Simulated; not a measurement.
## NbIn2 (built on the sites of a database entry of NbB2): vibrational entropy S against temperature, fitted and tested on a withheld row

System: NbIn2 (built on the sites of a database entry of NbB2), 1 Nb and 2 In in the cell, space group P6/mmm. Cell as run: a = 4.891, b = 4.891, c = 2.896 Å, angles 90.0, 90.0, 120.0°, 3 atoms. From the study “NbIn2 (built on the sites of a database entry of NbB2): phonons and vibrational spectra”.

Method: DFT PBEsol, scalar-relativistic, plane waves, PAW. Settings shared by all rows: cutoff 420 eV, 12×12×16 k-mesh, 3×3×4 q-mesh, Methfessel-Paxton occupations, smearing width 0.2 eV. The program's warnings: eigensolver not converged. The phonon runs are without spin polarisation, although the cell has an odd electron count. A phonon run warned that its eigensolver left some bands unconverged in a pass. The starting cell was built on a prototype and not taken from a measurement, so the phase need not exist. These are harmonic frequencies at zero temperature: anharmonic shifts, linewidths and thermal expansion are left out.

Harmonic thermodynamic functions per atom, from the density of states. Interpolated from a 3×3×4 q mesh.

Results; the value marked ? is withheld:

```tsv
temperature (K)	vibrational entropy S (J/mol-atom/K)
0	0.00
50	6.05
100	16.60
200	31.55
300	41.19
400	48.19
500	53.68
600	58.18
700	?
800	65.32
900	68.24
1000	70.86
```

What vibrational entropy S should the row at temperature = 700 K hold? Fit a suitable law to the other rows.

**Law.** At high temperature the harmonic entropy is S = 3R [ln(T/θ₀) + 1] + b/T², with kθ₀ the geometric mean of ħω, so S − 3R ln T is a straight line in 1/T² (3R = 24.943 J/(mol K), T in K). Only rows from 300 K up are used. In symbols, S − 3R ln T = c0 + c1 (10⁴/T²), with vibrational entropy S in J/mol-atom/K.

**Fit.** Least squares on 7 rows: the means are 0.0399084 for 10⁴/T² and -101.336 for S − 3R ln T; the sums about the means are Sxx = 0.00797109 and Sxy = 0.0283162. So c1 = Sxy/Sxx = 3.5524 and c0 = -101.336 − c1 × 0.0399084 = -101.477.

```tsv
temperature (K)	10⁴/T²	S − 3R ln T	computed	fit	computed − fit
300	0.11111	-101.0817	41.19	41.189	0.001
400	0.0625	-101.2575	48.19	48.193	-0.003
500	0.04	-101.3335	53.68	53.679	0.001
600	0.027778	-101.3812	58.18	58.183	-0.003
800	0.015625	-101.4169	65.32	65.315	0.005
900	0.012346	-101.4349	68.24	68.242	-0.002
1000	0.01	-101.4429	70.86	70.861	-0.001
```

The intercept is 3R (1 − ln θ₀), so θ₀ = exp(1 − c0/3R) = 159 K, or 110 cm⁻¹.

**Prediction.** At temperature = 700 K, 10⁴/T² = 0.020408, the fit gives S − 3R ln T = -101.4045, so the law predicts 62.002 J/mol-atom/K. The computed value is 62.00 J/mol-atom/K, within one unit of its last digit of the prediction. The row lies between fitted rows, so this is an interpolation.

Run time: 12 min on 8 threads of Arm Neoverse V2, shared host (DFPT phonons, PBEsol, NbIn2, 3 atoms, k-mesh 12×12×16, cutoff 420 eV, q-mesh 3×3×4).

[Logs are printed without paths, hosts, clocks, repeated set-up lines and the standing remarks that a program may print on its own settings, such as how far it seeks lower states.]

[Hosts, paths, dates, database ids (printed as entryN), source tags and the programs' standing remarks are cut or masked in the printed files.]
